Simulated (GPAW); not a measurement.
# linear Fe chain, spacing 2.597 A: which magnetic order is lowest, part 2 of 2

Wanted: the moments of linear Fe chain, spacing 2.597 A and the energy of each order that was tried.

GPAW 26.7.0; LDA; plane waves with GPAW's PAW setups, scalar-relativistic.

So far. Step 3 (Order 2, typed as antiferro q=(0,0,1/2) +-): It lies 261 meV a seeded atom over the first start, and its largest moment is 2.99 μB against 3.11 μB. Step 4 (Run 3 (no spin polarisation)): It lies 1503 meV a seeded atom over the first start.

### Step 5. An attempt with other settings

An input with a fault is tried, to see how the program answers.

Contents of run.py:

```python
import json
import numpy as np
from ase import Atoms
from ase.parallel import paropen, parprint
from gpaw import GPAW

atoms = Atoms(['Fe'],
    cell=[[12.0, 0.0, 0.0],
         [0.0, 12.0, 0.0],
         [0.0, 0.0, 2.597]],
    scaled_positions=[[0.5, 0.5, 0.0]],
    pbc=True,
    magmoms=[2.8])
atoms.calc = GPAW(mode={'name': 'pw', 'ecut': 550},
    xc='LDA',
    kpts={'size': (1, 1, 10), 'gamma': True},
    occupations={'name': 'fermi-dirac', 'width': 0.0},
    convergence={'density': 1e-05, 'energy': 1e-05},
    maxiter=100,
    symmetry={'tolerance': 1e-4},
    txt='run.txt')
e = atoms.get_potential_energy(force_consistent=True)
res = {'free_energy': e, 'energy_sigma0': atoms.get_potential_energy(), 'fermi_energy': atoms.calc.get_fermi_level()}
res['moments'] = atoms.get_magnetic_moments().tolist()
res['total'] = atoms.get_magnetic_moment()
parprint('site moments (muB):', np.round(res['moments'], 3))
parprint(f"total moment: {res['total']:.3f} muB")
parprint(f'free energy: {e:.6f} eV')
atoms.calc.write('run.gpw')
with paropen('results.json', 'w') as f:
    json.dump(res, f)
```

Command:

```console
$ OMP_NUM_THREADS=1 python3 run.py > run.log
```

Output:

```text
site moments (muB): [3.122]
total moment: 3.400 muB
free energy: -5.684423 eV

--- run.txt ---
Input parameters:
  mode=PW(ecut=550),
  convergence={'density': 1e-05, 'energy': 1e-05},
  kpts=MonkhorstPack(size=(1, 1, 10), gamma=True),
  maxiter=100,
  occupations=Occupations(name='fermi-dirac', width=0.0),
  symmetry=Symmetry(tolerance=0.0001),
  xc=XC(name='LDA')

Diagonalizing LCAO Hamiltonian
Converting LCAO to pw mode
        .----------------------------.
       /|                            |
      / |                            |
     /  .----------------------------.
    /  /                            /
   /  /                            /
  /  /                            /
 *  /              Fe            /
 | /                            /
 |/                            /
 *----------------------------*

Atoms  # Å, Bohr magnetons
|   | symbol |        x |        y |        z |    initial magnetic moments |
|---|--------|----------|----------|----------|-----------------------------|
| 0 |     Fe | 6.000000 | 6.000000 | 0.000000 | ( 0.0000,  0.0000,  2.8000) |

Number of symmetries: 16

BZ-sampling:
  Number of BZ points: 10
  Number of IBZ points: 6

  Monkhorst-Pack size: [1, 1, 10]
  Monkhorst-Pack shift: [0.0, 0.0, 0.05]

Plane wave coefficients: 11042
Cutoff: 550.0 eV

Spin-components: 2 (collinear spins)
Bands:           9
Projectors:      6
Spin-degeneracy: 1
Datatype:        complex128

Parallelization:
  kpt:    1
  domain: 1
  band:   1

Density:
  Valence electrons: 8.0
  Components: 2
  Grid points: [70 70 15]
  Charge: 0.0  # |e|

Potential:
  Grid points: [70 70 15]

[... setups left out ...]
Reference energy: -34557.939371  # eV

convergence criteria:
- Maximum integral of absolute [dens]ity change: 1e-05 electrons / valence electron
- Maximum [total energy] change in last 3 cyles: 1e-05 eV / valence electron
- Maximum integral of absolute [eigenst]ate change: 4e-08 eV^2 / valence electron
maximum number of iterations: 100

SCF iterations
|iter     |      energy | eigst |  dens |  magmom |
|---------|-------------|-------|-------|---------|
|iter:   1|       0s |   -6.299828 | +0.13 |       |  +2.8044|
|iter:   2|       1s |   -5.942073 | -0.90 | -0.58 |  +2.8142|
|iter:   3|       2s |   -5.706929 | -1.11 | -0.65 |  +2.9543|
|iter:   4|       3s |   -5.639935 | -1.02 | -0.79 |  +3.1340|
|iter:   5|       5s |   -5.664169 | -1.72 | -1.08 |  +3.2463|
|iter:   6|       6s |   -5.677516 | -1.94 | -1.26 |  +3.3705|
|iter:   7|       7s |   -5.683587 | -2.57 | -1.63 |  +3.4109|
|iter:   8|       9s |   -5.684298 | -3.44 | -2.13 |  +3.4027|
|iter:   9|      10s |   -5.684411 | -4.09 | -2.58 |  +3.3966|
|iter:  10|      11s |   -5.684421 | -4.53 | -2.81 |  +3.3973|
|iter:  11|      13s |   -5.684423c| -5.00 | -3.14 |  +3.3982|
|iter:  12|      14s |   -5.684422c| -5.03 | -3.25 |  +3.3998|
|iter:  13|      15s |   -5.684423c| -5.59 | -3.85 |  +3.4000|
|iter:  14|      17s |   -5.684423c| -6.03 | -4.53 |  +3.4000|
|iter:  15|      18s |   -5.684423c| -6.22 | -4.63 |  +3.4000|
|iter:  16|      19s |   -5.684423c| -6.73 | -4.94 |  +3.4000|
|iter:  17|      20s |   -5.684423c| -6.88 | -5.15c|  +3.4000|
|iter:  18|      21s |   -5.684423c| -7.21 | -5.40c|  +3.4000|
|iter:  19|      22s |   -5.684423c| -7.40c| -5.36c|  +3.4000|

Converged in 19 steps
Energy contributions relative to reference atoms: (reference = -34557.939371)

Energy contributions:
  Kinetic:          11.923674
  Coulomb:          -9.903457
  Zero:             -0.047547
  External:          0.000000
  Xc:               -7.657094
  Entropy:           0.000000
  Spinorbit:         0.000000
  ----------------------------
  Free energy:      -5.684423
  Extrapolated:     -5.684423

dipole moment: (-0.000060, -0.000060, -6.311469)  # |e|*Ang

Total magnetic moment: (0.000000, 0.000000, 3.400002)

Local magnetic moments
|        x |        y |        z |
|----------|----------|----------|
| 0.000000 | 0.000000 | 3.121719 |  # Fe   0

Fermi level: -3.780
Eigenvalues  # (at kpt = [0.000, 0.000, 0.000])
| band index |      eig [eV] | occ [0-1] |      eig [eV] | occ [0-1] |
|------------|---------------|-----------|---------------|-----------|
|          0 |        -7.753 |     1.000 |        -6.541 |     1.000 |
|          1 |        -6.926 |     1.000 |        -4.042 |     1.000 |
|          2 |        -6.699 |     1.000 |        -3.871 |     1.000 |
|          3 |        -6.075 |     1.000 |        -3.711 |     0.000 |
|          4 |        -5.468 |     1.000 |        -2.625 |     0.000 |
|          5 |        -5.468 |     1.000 |        -2.625 |     0.000 |
|          6 |        -2.224 |     0.000 |        -1.874 |     0.000 |
|          7 |        -2.224 |     0.000 |        -1.874 |     0.000 |
|          8 |         0.124 |     0.000 |         0.187 |     0.000 |

No gap
No difference between direct/indirect transitions
```

Elapsed: 27 s, on 1 MPI rank of Intel Xeon Platinum 8488C (Sapphire Rapids), shared host; peak memory 0.32 GiB.

The slip was no smearing. The run converged all the same, with a largest moment of 3.12 μB; whether the slip moved the result can't be read from its free energy alone.

### Step 6. The states side by side

These are free energies at a smearing of 0.1 eV, so its entropy term is in the differences. They are divided by the number of seeded atoms, so that cells of unlike size compare. Wavevectors q in the names are fractions of the reciprocal vectors of the first run's cell.

Orders:

```
                   start        final state  typed order kept  energy over the lowest (meV a seeded atom)  largest site moment (μB)  net moment (μB a primitive cell)  mesh matched  CPU time (s)
                 ferro +      ferromagnetic               yes                                           0                     3.109                               3.4           yes         22.25
antiferro q=(0,0,1/2) +-  antiferromagnetic               yes                                       261.2                     2.991                                 0           yes         54.13
    no spin polarisation       non-magnetic                 -                                        1503                         0                                 0           yes         12.76
```

### Step 7. Summary of results

```yaml
lowest_state_found: ferromagnetic (typed ferro +)
largest_site_moment: 3.11 μB
next_state: antiferromagnetic, 261 meV a seeded atom higher
energy_gained_by_spin_polarisation: 1503 meV a seeded atom
```

In words: The lowest state found is ferromagnetic, reached from the start ferro +, with moments up to 3.11 μB. The next state costs 261 meV a seeded atom. This is the lowest of 3 finished starts, no proof of the ground state.

[Logs and program files are shortened in this print: banners, set-up blocks, solver, clock and traceback lines can be left out without a mark of their own.]

[Logs are printed without paths, hosts, clocks, repeated set-up lines and the standing remarks that a program may print on its own settings, such as how far it seeks lower states.]

[Hosts, paths, dates, database ids (printed as entryN), source tags and the programs' standing remarks are cut or masked in the printed files.]

[Where a cell is said to come from a database of computed structures, the database is the Materials Project.]
